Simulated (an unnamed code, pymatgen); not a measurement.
## MgSn2B2: diffraction from a script

Wanted: positions, intensities and indices of the lines of MgSn2B2. A made-up structure: cell and coordinates come from a PBEsol relaxation of a made-up starting structure.

Library: pymatgen 2026.9.24; kinematic powder X-ray diffraction, neutral independent atoms without anomalous dispersion, Lorentz-polarisation factor of an unpolarised beam without monochromator.

## Run 1: Mo Kα (mean) X-rays, λ = 0.71073 Å

sample.cif:

```cif
data_sample
_cell_length_a 6.57697
_cell_length_b 3.80297
_cell_length_c 6.78460
_cell_angle_alpha 90.0000
_cell_angle_beta 90.3237
_cell_angle_gamma 90.0000
_space_group_name_H-M_alt 'C2/m'
_space_group_IT_number 12
loop_
_space_group_symop_operation_xyz
  'x,y,z'
  '-x,-y,-z'
  '-x,y,-z'
  'x,-y,z'
  'x+1/2,y+1/2,z'
  '-x+1/2,-y+1/2,-z'
  '-x+1/2,y+1/2,-z'
  'x+1/2,-y+1/2,z'
loop_
_atom_site_label
_atom_site_type_symbol
_atom_site_fract_x
_atom_site_fract_y
_atom_site_fract_z
_atom_site_occupancy
  Sn1 Sn 0.66764 0.000000 0.82347 1
  Mg1 Mg 0.000000 0.000000 0.500000 1
  B1 B 0.66637 0.000000 0.25976 1
```

File run.py:

```python
from pymatgen.analysis.diffraction.xrd import ATOMIC_SCATTERING_PARAMS, XRDCalculator
from pymatgen.core import Structure

# the library's third Sn coefficient (2.118) makes f(Sn) 14 % too large; refitted to Waasmaier-Kirfel values
ATOMIC_SCATTERING_PARAMS["Sn"][2][0] = 2.78
s = Structure.from_file("sample.cif")
print(s.composition.formula, "|", len(s), "sites | density %.3f g/cm^3" % s.density)
calc = XRDCalculator(wavelength="MoKa")
pat = calc.get_pattern(s, two_theta_range=(2, 25))
print("two_theta,d_spacing,intensity,reflections")
for tt, d, i, hkls in zip(pat.x, pat.d_hkls, pat.y, pat.hkls):
    if i < 1:
        continue
    print(f"{tt:.3f},{d:.4f},{i:.2f}," + " ".join("(" + " ".join(map(str, h["hkl"])) + ")x%d" % h["multiplicity"] for h in hkls))
```

```console
$ python run.py
```

```text
Mg2 Sn4 B4 | 10 sites | density 5.545 g/cm^3
two_theta,d_spacing,intensity,reflections
6.005,6.7845,33.31,(0 0 1)x2
12.026,3.3922,20.98,(0 0 2)x2
12.393,3.2922,21.50,(1 1 0)x4
12.408,3.2884,11.52,(2 0 0)x2
13.764,2.9657,50.17,(2 0 -1)x2
13.766,2.9652,13.94,(1 1 -1)x4
13.797,2.9586,100.00,(1 1 1)x4
13.825,2.9526,6.36,(2 0 1)x2
17.263,2.3678,1.54,(2 0 -2)x2
17.278,2.3659,66.70,(1 1 -2)x4
17.327,2.3592,3.48,(1 1 2)x4
17.362,2.3545,33.02,(2 0 2)x2
18.082,2.2615,26.48,(0 0 3)x2
21.542,1.9015,19.01,(0 2 0)x2
21.568,1.8993,37.89,(3 1 0)x4
21.930,1.8683,3.29,(2 0 -3)x2
21.951,1.8665,1.83,(1 1 -3)x4
22.010,1.8616,6.16,(1 1 3)x4
22.047,1.8585,1.03,(2 0 3)x2
22.378,1.8313,2.53,(3 1 -1)x4
22.383,1.8309,2.80,(0 2 1)x4
22.436,1.8267,3.07,(3 1 1)x4
24.712,1.6607,6.01,(3 1 -2)x4
24.743,1.6587,5.69,(0 2 2)x4
24.817,1.6538,5.34,(3 1 2)x4
24.935,1.6461,3.39,(2 2 0)x4
24.964,1.6442,1.45,(4 0 0)x2
```

Run time: 1.5 s on 4 threads of Intel(R) Xeon(R) Platinum 8375C CPU @ 2.90GHz (Ice Lake), on a shared host, peak memory 0.19 GiB.

27 lines are printed; the strongest is 111 at 13.80° (d = 2.959 Å).

**Reading.** The cell of run 1 is monoclinic, C2/m. All indices obey h+k=2n, so the lattice is C-centred (C). The space group sets no further condition on zones or rows. Absences alone leave C2, Cm and C2/m; intensities must choose among them.

[Logs are printed without paths, hosts, clocks, repeated set-up lines and the standing remarks that a program may print on its own settings, such as how far it seeks lower states.]

[A formula made up here can match a known compound.]
